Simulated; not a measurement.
Computed results, one entry a study.

## Surface bands of Ag(110), 13 layers

The cell holds 13 atoms: 13 Ag. Its edges and angles: a = 4.090 Å, b = 2.892 Å, c = 35.352 Å, α = 90.0°, β = 90.0°, γ = 90.0°. Vacuum lies along c.

```
method                                              : plane-wave DFT, PBE, built-in PAW (and 1 further level or step)
program                                             : unnamed code
settings of one run                                 : cutoff 420 eV, 10×14×1 k-mesh, Fermi-Dirac occupations, smearing width 0.05 eV, surface Ag(110), 13 layers, PAW set soft 2
cost                                                : 5 runs, 1.9 h in all on 4 threads of Arm Neoverse V1, shared host (the runs of this entry)
notes                                               : The program’s warnings: xc potential rough in thin density. The slab has an inversion centre, so with spin-orbit coupling every level stays doubly degenerate, and a Rashba splitting of one face can’t be read off as a split pair. The in-plane lattice is held at a typed value, so part of the relaxation answers the strain against the functional’s own lattice constant. Image-potential states are missing at this level, since the potential falls off too fast in the vacuum.
work function                                       : 4.11 eV
surface-weighted level nearest the Fermi level at S : -2.86 eV
surface-weighted level nearest the Fermi level at Y : 1.71 eV
surface-weighted level nearest the Fermi level at X : -0.105 eV
```

9 levels at the symmetry points, from 3 eV under the Fermi level to 2.0 eV over it, pass the bound for weight on the outer layers; the nearest lies at -0.11 eV at X. Levels are listed where the outer two layers of both faces together hold 0.3 more of the projected weight than an even spread would give them (0.9 at most); these levels are without spin-orbit coupling; free-electron-like surface states are only partly caught by such projections, and levels that are merely confined by the slab can pass too.

[Logs are printed without paths, hosts, clocks, repeated set-up lines and the standing remarks that a program may print on its own settings, such as how far it seeks lower states.]

[Hosts, paths, dates, database ids (printed as entryN), source tags and the programs' standing remarks are cut or masked in the printed files.]

[Maps of the electrostatic potential energy from the program leave out the sawtooth potential of an applied field or a dipole correction, so their vacuum need not be flat; planar profiles and work functions include it.]
